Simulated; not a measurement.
**I on Mo(100): change of the work function**

Aim: the work function of Mo(100) at several coverages of I (hollow site), and the dipole that each adsorbate carries.

Main program and level: unnamed code; plane-wave DFT, PBE, built-in PAW, in the first sound run; inputs show where later runs differ.

## (1) Set-up

The cell holds 5 atoms: 5 Mo. Cell: a = 3.150 Å, b = 3.150 Å, c = 24.300 Å, α = 90.0°, β = 90.0°, γ = 90.0°. Vacuum lies along c.

As a file:

```cif
data_structure
_symmetry_space_group_name_H-M 'P 1'
_symmetry_Int_Tables_number 1
_cell_length_a 3.1500
_cell_length_b 3.1500
_cell_length_c 24.3000
_cell_angle_alpha 90.000
_cell_angle_beta 90.000
_cell_angle_gamma 90.000
_cell_volume 241.12
loop_
_atom_site_label
_atom_site_type_symbol
_atom_site_fract_x
_atom_site_fract_y
_atom_site_fract_z
_atom_site_occupancy
Mo1 Mo 0.00000 0.00000 0.37037 1
Mo2 Mo 0.50000 0.50000 0.43519 1
Mo3 Mo 0.00000 0.00000 0.50000 1
Mo4 Mo 0.50000 0.50000 0.56481 1
Mo5 Mo 0.00000 0.00000 0.62963 1
```

## (2) The clean slab

The bare slab comes first, as the zero from which every change is counted. The two lowest layers are held at bulk places and the upper ones relax. The dipole correction removes the false field that a one-sided slab makes across the periodic vacuum, so each face gets a flat vacuum level of its own.

input.yaml reads:

```yaml
crystal:
  lattice:
    - [3.15, 0.0, 0.0]
    - [0.0, 3.15, 0.0]
    - [0.0, 0.0, 24.3]
  atoms:
    - { symbol: Mo, position: [0.0, 0.0, 0.3703703704] }
    - { symbol: Mo, position: [0.5, 0.5, 0.4351851852] }
    - { symbol: Mo, position: [0.0, 0.0, 0.5] }
    - { symbol: Mo, position: [0.5, 0.5, 0.5648148148] }
    - { symbol: Mo, position: [0.0, 0.0, 0.6296296296] }
kpoints:
  mp_grid: { grid: [10, 10, 1] }
hamiltonian:
  xc: pbe
scf:
  occupations: { method: fermi_dirac, width: 0.1 }
  convergence: { dr2_threshold: 1.0e-08 }
efield:
  axis: 3
  dipole_correction: true
  ramp_position: 0.97
  ramp_width: 0.06
relax:
  f_tol: 0.02
  max_steps: 60
  constraints: [{ sites: [0, 1] }]
output:
  write_potential: true
  write_density: true
  volumetric_format: npy
```

On the command line:

```console
$ dft run input.yaml --threads 4 --pin off --max-ram 12288MiB --backend cpu --events-out ev --progress --plain --runs-dir out
```

Numbers of over 12 decimals in the logs are rounded to 6 here.

Output:

```text
Engine: dft, aarch64-unknown-linux-gnu
Pseudopotentials: kind: paw
Pseudopotential: Mo, paw, valence charge 14, recommended cutoff 420 eV (normal), Mo.paw
Functional definition: PBE
  parameter kappa = 0.804
  parameter beta = 0.066725
  exchange = pbe_x(kappa = kappa, mu = beta*pi^2/3)
  correlation = pbe_c(beta = beta)
Crystal: 5 atoms, lattice volume = 241.117 Å³
Basis set: ecut = 420 eV, 4761 PW (Γ), exchange–correlation on 48×48×360 points (8 copies of the dense FFT grid, shifted against one another)
Bands: 42, of which v1, the nominal top of the filled ones, is band 35 counted from 1 (34 counted from 0)
Symmetry: 8 space group operations
k-points: 21 of 100
Non-local potential: Mo, projectors of the file, l = 0: 3, l = 1: 2, l = 2: 2, l = 3: 1
PAW form: soft (Blöchl's): semilocal exchange-correlation on the pseudo side does not see the compensation charge
PAW one-centre angular grid: Mo, 590 points (default); XC on 64 Gauss nodes
Initial density: superposition of atomic densities (neutral atoms: chi_scale 0, normalization atom), corrected by the library's trained network
Initial wavefunctions: pseudopotential atomic-orbital guess
Functional: x = pbe(κ = 0.804, μ = 0.219515), c = pbe(β = 0.066725)
SCF iter   1: F=—  HF=-24775.896444 eV  |F-HF|=—  |Δ(HF+E_count)|=         —  Δρ=7.96e-3  dr2=5.79e-1  ethr=1.77e-3  p=0.000 e·Å  D=1.23e-14 V/Å  ΔV_dip=-0.00 eV  dr2_dipole=1.33e-8  V_vac-E_F(+/−)=4.02/4.02 eV  ⟨swp⟩=8.5  Hψ=4171  notcnv=0
efield: sawtooth ramp at fractional position 0.9700 (set: `efield.ramp_position`, or a place that a band, a saddle search or an elastic batch's reference lends), width 0.0600; the density the first Hamiltonian is built on has a dipole p = 0.000 e·Å; the dipole correction subtracts the counter field D = 1.23e-14 V/Å, which shifts the + side's vacuum level by -0.00 eV against the − side's; the planar-averaged density in the ramp window peaks in size at 8.8e-6 e/Å³
preconditioner: auto → LDOS  [metal: Δε(μ)=0.010 eV  Ē_g=3.489 eV  σ=0.100 eV  W_gap=0.03  n_scr=44 (ndim 8)  ℏωp=13.1 eV  f_vac=0.585  D(μ)=7.62/eV (n_scr^D=62)  β→1.0]
SCF iter   2: F=—  HF=-24775.865446 eV  |F-HF|=—  |Δ(HF+E_count)|=   3.10e-2  Δρ=3.98e-3  dr2=7.06e-2  ethr=8.27e-4  p=-0.000 e·Å  D=-1.97e-6 V/Å  ΔV_dip=0.00 eV  dr2_dipole=3.27e-8  V_vac-E_F(+/−)=3.96/3.96 eV  ⟨swp⟩=2.1  Hψ=1189  notcnv=0
SCF iter   3: F=—  HF=-24775.861371 eV  |F-HF|=—  |Δ(HF+E_count)|=   4.08e-3  Δρ=1.53e-3  dr2=1.08e-2  ethr=1.01e-4  p=-0.000 e·Å  D=-1.78e-6 V/Å  ΔV_dip=0.00 eV  dr2_dipole=7.63e-10  V_vac-E_F(+/−)=3.96/3.96 eV  ⟨swp⟩=2.0  Hψ=1276  notcnv=0
SCF iter   4: F=—  HF=-24775.860742 eV  |F-HF|=—  |Δ(HF+E_count)|=   6.29e-4  Δρ=3.16e-4  dr2=7.11e-4  ethr=1.54e-5  p=-0.000 e·Å  D=-9.45e-7 V/Å  ΔV_dip=0.00 eV  dr2_dipole=2.12e-12  V_vac-E_F(+/−)=3.97/3.97 eV  ⟨swp⟩=2.2  Hψ=1152  notcnv=0
SCF iter   5: F=—  HF=-24775.860755 eV  |F-HF|=—  |Δ(HF+E_count)|=   1.39e-5  Δρ=9.32e-5  dr2=3.12e-5  ethr=1.02e-6  p=-0.000 e·Å  D=-5.14e-7 V/Å  ΔV_dip=0.00 eV  dr2_dipole=4.66e-13  V_vac-E_F(+/−)=3.97/3.97 eV  ⟨swp⟩=2.2  Hψ=1159  notcnv=0
SCF iter   6: F=—  HF=-24775.860792 eV  |F-HF|=—  |Δ(HF+E_count)|=   3.63e-5  Δρ=3.51e-5  dr2=4.28e-6  ethr=4.45e-8  p=-0.000 e·Å  D=-1.99e-7 V/Å  ΔV_dip=0.00 eV  dr2_dipole=3.36e-14  V_vac-E_F(+/−)=3.97/3.97 eV  ⟨swp⟩=2.5  Hψ=1330  notcnv=0
SCF iter   7: F=—  HF=-24775.861109 eV  |F-HF|=—  |Δ(HF+E_count)|=   3.18e-4  Δρ=1.21e-5  dr2=1.27e-6  ethr=6.11e-9  p=-0.000 e·Å  D=-8.84e-8 V/Å  ΔV_dip=0.00 eV  dr2_dipole=1.07e-11  V_vac-E_F(+/−)=3.97/3.97 eV  ⟨swp⟩=2.4  Hψ=1474  notcnv=0
SCF iter   8: F=—  HF=-24775.861110 eV  |F-HF|=—  |Δ(HF+E_count)|=   5.38e-7  Δρ=3.87e-6  dr2=7.60e-8  ethr=1.81e-9  p=-0.000 e·Å  D=-4.54e-8 V/Å  ΔV_dip=0.00 eV  dr2_dipole=6.26e-13  V_vac-E_F(+/−)=3.97/3.97 eV  ⟨swp⟩=2.4  Hψ=1373  notcnv=0
SCF iter   9: F=—  HF=-24775.861110 eV  |F-HF|=—  |Δ(HF+E_count)|=   1.22e-7  Δρ=1.46e-6  dr2=1.25e-8  ethr=1.43e-11  p=-0.000 e·Å  D=-3.38e-8 V/Å  ΔV_dip=0.00 eV  dr2_dipole=1.81e-12  V_vac-E_F(+/−)=3.97/3.97 eV  ⟨swp⟩=11.0  Hψ=6632  notcnv=0
SCF iter  10: F=-24775.861110 eV  HF=-24775.861110 eV  |F-HF|=1.45e-9  |Δ(HF+E_count)|=   8.41e-9  Δρ=6.26e-7  dr2=2.95e-9  ethr=1.43e-11  p=-0.000 e·Å  D=-6.17e-9 V/Å  ΔV_dip=0.00 eV  dr2_dipole=1.40e-13  V_vac-E_F(+/−)=3.97/3.97 eV  ⟨swp⟩=9.7  Hψ=5885  notcnv=0
SCF 1 converged in 10 iterations: F = -24775.861110 eV  dr2 = 2.95e-9
  greatest PAW one-centre occupation: 0.998 electrons in one spin orbital (limit 2), on the Mo atom at site 0 (counted from 0), in its partial waves of l = 0
relax step   1: F+E_penalty+E_count = -24775.86111004 eV  Δ(F+E_penalty+E_count) = +0.000e0 eV  max|allowed force component| = 1.258e0 eV/Å  Δτ_max = 0.0000 Å  (10 SCF iters, accepted)
Initial density: handed on by an earlier stage of this run
Initial wavefunctions: those handed on with the density
iter 1 solved again at ethr=2.37e-3 eV; its pass at ethr=3.10e-3 eV (dr2=1.66e0 eV) is discarded
SCF iter   1: F=—  HF=-24775.979127 eV  |F-HF|=—  |Δ(HF+E_count)|=         —  Δρ=1.17e-2  dr2=2.03e0  ethr=2.37e-3  p=-0.000 e·Å  D=-4.16e-7 V/Å  ΔV_dip=0.00 eV  dr2_dipole=5.84e-1  V_vac-E_F(+/−)=4.00/4.00 eV  ⟨swp⟩=1.1  Hψ=3340  notcnv=0
efield: sawtooth ramp at fractional position 0.9700 (set: `efield.ramp_position`, or a place that a band, a saddle search or an elastic batch's reference lends), width 0.0600; the density the first Hamiltonian is built on has a dipole p = -0.000 e·Å; the dipole correction subtracts the counter field D = -4.16e-7 V/Å, which shifts the + side's vacuum level by +0.00 eV against the − side's; the planar-averaged density in the ramp window peaks in size at 1.8e-6 e/Å³
preconditioner: auto → LDOS  [metal: Δε(μ)=0.005 eV  Ē_g=3.639 eV  σ=0.100 eV  W_gap=0.01  n_scr=44 (ndim 8)  ℏωp=13.1 eV  f_vac=0.593  D(μ)=6.70/eV (n_scr^D=44)  β→1.0]
SCF iter   2: F=—  HF=-24775.937712 eV  |F-HF|=—  |Δ(HF+E_count)|=   4.14e-2  Δρ=5.66e-3  dr2=1.87e-1  ethr=2.37e-3  p=0.000 e·Å  D=1.73e-4 V/Å  ΔV_dip=-0.00 eV  dr2_dipole=6.37e-3  V_vac-E_F(+/−)=3.96/3.96 eV  ⟨swp⟩=2.5  Hψ=1354  notcnv=0
SCF iter   3: F=—  HF=-24775.931869 eV  |F-HF|=—  |Δ(HF+E_count)|=   5.84e-3  Δρ=4.14e-3  dr2=1.12e-1  ethr=2.67e-4  p=-0.000 e·Å  D=-6.70e-6 V/Å  ΔV_dip=0.00 eV  dr2_dipole=1.00e-3  V_vac-E_F(+/−)=3.97/3.97 eV  ⟨swp⟩=2.5  Hψ=1601  notcnv=0
SCF iter   4: F=—  HF=-24775.923095 eV  |F-HF|=—  |Δ(HF+E_count)|=   8.77e-3  Δρ=1.44e-3  dr2=1.58e-2  ethr=1.60e-4  p=0.000 e·Å  D=3.04e-4 V/Å  ΔV_dip=-0.01 eV  dr2_dipole=3.72e-4  V_vac-E_F(+/−)=3.96/3.97 eV  ⟨swp⟩=2.1  Hψ=1126  notcnv=0
[...]
SCF iter   7: F=—  HF=-24775.989979 eV  |F-HF|=—  |Δ(HF+E_count)|=   3.18e-4  Δρ=1.23e-5  dr2=1.13e-6  ethr=5.41e-9  p=0.005 e·Å  D=3.99e-3 V/Å  ΔV_dip=-0.10 eV  dr2_dipole=1.51e-7  V_vac-E_F(+/−)=3.89/3.99 eV  ⟨swp⟩=2.3  Hψ=1363  notcnv=0
SCF iter   8: F=—  HF=-24775.989979 eV  |F-HF|=—  |Δ(HF+E_count)|=   1.04e-7  Δρ=4.39e-6  dr2=1.67e-7  ethr=1.61e-9  p=0.005 e·Å  D=3.88e-3 V/Å  ΔV_dip=-0.09 eV  dr2_dipole=3.28e-9  V_vac-E_F(+/−)=3.90/3.99 eV  ⟨swp⟩=2.3  Hψ=1290  notcnv=0
SCF iter   9: F=—  HF=-24775.989979 eV  |F-HF|=—  |Δ(HF+E_count)|=   2.13e-8  Δρ=2.00e-6  dr2=3.00e-8  ethr=2.39e-10  p=0.005 e·Å  D=3.85e-3 V/Å  ΔV_dip=-0.09 eV  dr2_dipole=7.96e-10  V_vac-E_F(+/−)=3.90/3.99 eV  ⟨swp⟩=2.5  Hψ=1323  notcnv=0
SCF iter  10: F=-24775.989979 eV  HF=-24775.989979 eV  |F-HF|=1.08e-9  |Δ(HF+E_count)|=   1.72e-8  Δρ=6.73e-7  dr2=2.60e-9  ethr=1.43e-11  p=0.005 e·Å  D=3.84e-3 V/Å  ΔV_dip=-0.09 eV  dr2_dipole=6.32e-10  V_vac-E_F(+/−)=3.90/3.99 eV  ⟨swp⟩=10.0  Hψ=6312  notcnv=0
SCF 3 converged in 10 iterations: F = -24775.989979 eV  dr2 = 2.60e-9
relax step   3: F+E_penalty+E_count = -24775.98997880 eV  Δ(F+E_penalty+E_count) = -6.816e-2 eV  max|allowed force component| = 1.330e-1 eV/Å  Δτ_max = 0.0753 Å  (10 SCF iters, accepted)
[...]
relax step   4: F+E_penalty+E_count = -24775.99113233 eV  Δ(F+E_penalty+E_count) = -1.154e-3 eV  max|allowed force component| = 7.397e-2 eV/Å  Δτ_max = 0.0448 Å  (10 SCF iters, accepted)
SCF iter   1: F=—  HF=-24775.993318 eV  |F-HF|=—  |Δ(HF+E_count)|=         —  Δρ=1.89e-3  dr2=5.69e-2  ethr=8.38e-4  p=0.005 e·Å  D=3.92e-3 V/Å  ΔV_dip=-0.10 eV  dr2_dipole=1.53e-2  V_vac-E_F(+/−)=3.89/3.99 eV  ⟨swp⟩=2.0  Hψ=1318  notcnv=0
efield: sawtooth ramp at fractional position 0.9700 (set: `efield.ramp_position`, or a place that a band, a saddle search or an elastic batch's reference lends), width 0.0600; the density the first Hamiltonian is built on has a dipole p = 0.005 e·Å; the dipole correction subtracts the counter field D = 3.92e-3 V/Å, which shifts the + side's vacuum level by -0.10 eV against the − side's; the planar-averaged density in the ramp window peaks in size at 6.0e-7 e/Å³
preconditioner: auto → LDOS  [metal: Δε(μ)=0.021 eV  Ē_g=3.591 eV  σ=0.100 eV  W_gap=0.05  n_scr=44 (ndim 8)  ℏωp=13.1 eV  f_vac=0.591  D(μ)=7.33/eV (n_scr^D=54)  β→1.0]
SCF iter   2: F=—  HF=-24775.992260 eV  |F-HF|=—  |Δ(HF+E_count)|=   1.06e-3  Δρ=7.92e-4  dr2=5.94e-3  ethr=8.12e-5  p=0.006 e·Å  D=4.33e-3 V/Å  ΔV_dip=-0.11 eV  dr2_dipole=8.14e-4  V_vac-E_F(+/−)=3.88/3.99 eV  ⟨swp⟩=1.1  Hψ=1052  notcnv=0
SCF iter   3: F=—  HF=-24775.992177 eV  |F-HF|=—  |Δ(HF+E_count)|=   8.25e-5  Δρ=7.74e-4  dr2=3.70e-3  ethr=8.48e-6  p=0.006 e·Å  D=4.15e-3 V/Å  ΔV_dip=-0.10 eV  dr2_dipole=5.37e-5  V_vac-E_F(+/−)=3.89/3.99 eV  ⟨swp⟩=2.6  Hψ=1457  notcnv=0
SCF iter   4: F=—  HF=-24775.991882 eV  |F-HF|=—  |Δ(HF+E_count)|=   2.95e-4  Δρ=1.19e-4  dr2=7.40e-5  ethr=5.28e-6  p=0.006 e·Å  D=4.14e-3 V/Å  ΔV_dip=-0.10 eV  dr2_dipole=2.26e-8  V_vac-E_F(+/−)=3.89/3.99 eV  ⟨swp⟩=2.2  Hψ=1129  notcnv=0
SCF iter   5: F=—  HF=-24775.991881 eV  |F-HF|=—  |Δ(HF+E_count)|=   9.30e-7  Δρ=2.70e-5  dr2=3.87e-6  ethr=1.06e-7  p=0.005 e·Å  D=4.06e-3 V/Å  ΔV_dip=-0.10 eV  dr2_dipole=7.68e-10  V_vac-E_F(+/−)=3.89/3.99 eV  ⟨swp⟩=2.7  Hψ=1339  notcnv=0
SCF iter   6: F=—  HF=-24775.992197 eV  |F-HF|=—  |Δ(HF+E_count)|=   3.15e-4  Δρ=8.42e-6  dr2=3.97e-7  ethr=5.52e-9  p=0.005 e·Å  D=3.98e-3 V/Å  ΔV_dip=-0.10 eV  dr2_dipole=4.19e-8  V_vac-E_F(+/−)=3.89/3.99 eV  ⟨swp⟩=2.5  Hψ=1459  notcnv=0
SCF iter   7: F=—  HF=-24775.992197 eV  |F-HF|=—  |Δ(HF+E_count)|=   2.16e-7  Δρ=4.88e-6  dr2=1.79e-7  ethr=5.67e-10  p=0.005 e·Å  D=3.91e-3 V/Å  ΔV_dip=-0.10 eV  dr2_dipole=1.47e-8  V_vac-E_F(+/−)=3.89/3.99 eV  ⟨swp⟩=2.8  Hψ=1652  notcnv=0
SCF iter   8: F=—  HF=-24775.992197 eV  |F-HF|=—  |Δ(HF+E_count)|=   1.90e-8  Δρ=1.42e-6  dr2=1.20e-8  ethr=2.55e-10  p=0.005 e·Å  D=3.88e-3 V/Å  ΔV_dip=-0.09 eV  dr2_dipole=1.13e-11  V_vac-E_F(+/−)=3.90/3.99 eV  ⟨swp⟩=2.4  Hψ=1339  notcnv=0
SCF iter   9: F=-24775.992197 eV  HF=-24775.992197 eV  |F-HF|=4.69e-10  |Δ(HF+E_count)|=   9.20e-9  Δρ=5.60e-7  dr2=2.80e-9  ethr=1.43e-11  p=0.005 e·Å  D=3.86e-3 V/Å  ΔV_dip=-0.09 eV  dr2_dipole=4.75e-12  V_vac-E_F(+/−)=3.90/3.99 eV  ⟨swp⟩=9.6  Hψ=6205  notcnv=0
SCF 5 converged in 9 iterations: F = -24775.992197 eV  dr2 = 2.80e-9
relax step   5: F+E_penalty+E_count = -24775.99219688 eV  Δ(F+E_penalty+E_count) = -1.065e-3 eV  max|allowed force component| = 2.880e-3 eV/Å  Δτ_max = 0.0189 Å  (9 SCF iters, accepted)
NSCF: frozen V_eff on 21 k-points
the band table was solved once a step of the walk had ended and its energy, with any forces and stress, was formed, with the checks that follow a solve (4076 applications of the Hamiltonian). They found nothing against the state; the energy, forces and stress were not computed again (output.eigenvalues in the input reference)
WARN: The output density's exchange-correlation potential varies sharply where the density is thin. Do not read a vacuum level from v_tot or v_xc, or from such a field of the output density. On a cell that repeats whose density bears no net charge and no dipole along the vacuum's axis use v_es (v_loc + v_h of the components); under efield.dipole_correction with no amplitude use v_es + v_field, which holds any externa [...]
SCF converged after 9 iterations
Free energy (F): -24775.992197 eV
Harris-Foulkes:  -24775.992197 eV  (|F-HF|=4.69e-10)
Internal energy: -24775.766168 eV  (E = F + TS)
E sigma→0 (E₀):  -24775.879182 eV
Entropy (-TS):   -0.226029 eV (-45.206 meV/atom)
Fermi energy:    4.231401 eV
Dipole field:    D = 0.003862 V/Å  (p = 0.005145 e·Å, saw-weighted, corrected)
Work function:   Φ+ = 3.8960 eV   Φ− = 3.9899 eV
Levels:          The Fermi level and band energies are counted from a zero that moves with the ramp; work functions are not
--- Per-component energies (eV) ---
  E_band       = -1435.687095
  E_kinetic    = 2198.460837
  E_local      = -88403.848592  (includes V_loc(G=0)·N_el)
  E_nonlocal   = 718.411368
  E_hartree    = 42955.055691
  E_xc         = -912.031080
  E_vxc        = -1137.644111  (∫ρ·V_xc dr)
  E_paw        = -16007.338040  (= ΣΔE_a)
  E_vpaw       = -721.196468  (= ΣTr[D̂ρ^β])
  E_aug_tail   = 0.000214  (compensation charges beyond the density's cutoff)
  E_efield     = 0.000010  (sawtooth field / dipole correction)
  E_vefield    = 0.007419  (∫n·V_field dr)
  E_ewald      = 34675.523425
  E_smearing   = -0.226029  (= −TS)
  E_closure    = -0.000000  (closes the sum)
  Σ components = -24775.992197   (vs F -24775.992197, Δ=0.00e0)
--- Forces (eV/Å), atoms counted from 1 ---
  atom   1  Mo    -0.00000000     0.00000000     1.03581002
  atom   2  Mo    -0.00000000     0.00000000    -1.03138650
  atom   3  Mo     0.00000000     0.00000000    -0.00086024
  atom   4  Mo    -0.00000000     0.00000000    -0.00067823
  atom   5  Mo     0.00000000     0.00000000    -0.00288032
  max |Σ_I F_I| component: 4.73e-6 eV/Å
--- Band table (eV; the first three rows and the last of 21) ---
  k-point 0: bands = [... 31 lower, 3.4378, 3.4378, 3.9393, 4.0772, 4.1522, 4.1644, 4.1644, 4.2014, ... 3 higher]
  k-point 1: bands = [... 31 lower, 3.4407, 3.5693, 3.6894, 3.7174, 4.1919, 4.3343, 4.6194, 4.8258, ... 3 higher]
  k-point 2: bands = [... 31 lower, 3.1462, 3.4134, 3.4406, 3.5596, 4.5981, 4.7522, 4.8625, 4.9135, ... 3 higher]
  k-point 20: bands = [... 31 lower, 3.5901, 3.5901, 5.6610, 5.7593, 6.0472, 6.0472, 6.2075, 6.3636, ... 3 higher]
--- Relaxed structure (5 steps of the walk, 5 accepted, 0 SCFs on fresh bases) ---
  F+E_penalty+E_count = -24775.99219688 eV   max|allowed force component| = 2.880e-3 eV/Å
  atoms:
    - { symbol: Mo, position: [0.0, 0.0, 0.3703703704] }
    - { symbol: Mo, position: [0.5, 0.5, 0.4351851852] }
    - { symbol: Mo, position: [0, 0.0, 0.498811] }
    - { symbol: Mo, position: [0.5, 0.5, 0.566478] }
    - { symbol: Mo, position: [0, 0.0, 0.623523] }
```

Elapsed: 25 s, on 4 threads of Arm Neoverse V2, shared host; peak memory 0.62 GiB; 91 s of CPU time.

Relaxation path:

```
step  energy less that of the first step (eV)  largest force component (eV/Å)
   1                                   0.0000                          1.2580
   2                                  -0.0607                          1.1238
   3                                  -0.1289                          0.1330
   4                                  -0.1300                          0.0740
   5                                  -0.1311                          0.0029
```

The run keeps the 8 symmetry operations that it works with, so distortions that break them were not tested.

The atoms that moved most (Å):

```
atom     dx     dy      dz  length
 Mo5  0.000  0.000  -0.148   0.148
 Mo4  0.000  0.000   0.040   0.040
 Mo3  0.000  0.000  -0.029   0.029
```

The relaxed structure:

```cif
data_structure
_symmetry_space_group_name_H-M 'P 1'
_symmetry_Int_Tables_number 1
_cell_length_a 3.1500
_cell_length_b 3.1500
_cell_length_c 24.3000
_cell_angle_alpha 90.000
_cell_angle_beta 90.000
_cell_angle_gamma 90.000
_cell_volume 241.12
loop_
_atom_site_label
_atom_site_type_symbol
_atom_site_fract_x
_atom_site_fract_y
_atom_site_fract_z
_atom_site_occupancy
Mo1 Mo 0.00000 0.00000 0.37037 1
Mo2 Mo 0.50000 0.50000 0.43519 1
Mo3 Mo 0.00000 0.00000 0.49881 1
Mo4 Mo 0.50000 0.50000 0.56648 1
Mo5 Mo 0.00000 0.00000 0.62352 1
```

Numbers from this step:

```yaml
energy_at_zero_smearing: -24775.8792 eV
work_function_upper_face: 3.896 eV
work_function_lower_face: 3.990 eV
dipole_along_the_normal: 0.005145 e·Å
step_between_the_vacuum_levels: -0.09384 eV
```

Running mean over 1.575 Å of the planar mean; the ramp of the sawtooth is left out. Electron's electrostatic potential energy less the Fermi level against z:

```
z (Å)  electron's electrostatic potential energy less the Fermi level (eV)
  3.0                                                                 3.99
  3.5                                                                 3.99
  4.0                                                                 3.99
  4.5                                                                 3.99
  5.0                                                                 3.98
  5.5                                                                 3.96
  6.0                                                                 3.90
  6.5                                                                 3.73
  7.0                                                                 3.24
  7.5                                                                 1.69
  8.0                                                                -2.54
  8.5                                                                -8.21
  9.0                                                                -11.5
  9.5                                                                -12.3
 10.0                                                                -12.5
 10.5                                                                -12.7
 11.0                                                                -13.0
 11.5                                                                -13.1
 12.0                                                                -12.9
 12.5                                                                -12.3
 13.0                                                                -12.1
 13.5                                                                -12.6
 14.0                                                                -14.0
 14.5                                                                -14.5
 15.0                                                                -13.2
 15.5                                                                -9.79
 16.0                                                                -4.27
 16.5                                                                0.745
 17.0                                                                 2.92
 17.5                                                                 3.56
 18.0                                                                 3.78
 18.5                                                                 3.86
 19.0                                                                 3.88
 19.5                                                                 3.89
 20.0                                                                 3.89
 20.5                                                                 3.90
 21.0                                                                 3.90
```

The relaxation took 5 steps and lowered the energy by 0.13 eV; the largest force on the free atoms ends at 0.0029 eV/Å.

The work function of the upper face is 3.90 eV.

(Continued in part 2 of 5.)

[Logs are printed without paths, hosts, clocks, repeated set-up lines and the standing remarks that a program may print on its own settings, such as how far it seeks lower states.]

[Hosts, paths, dates, database ids (printed as entryN), source tags and the programs' standing remarks are cut or masked in the printed files.]

[Maps of the electrostatic potential energy from the program leave out the sawtooth potential of an applied field or a dipole correction, so their vacuum need not be flat; planar profiles and work functions include it.]
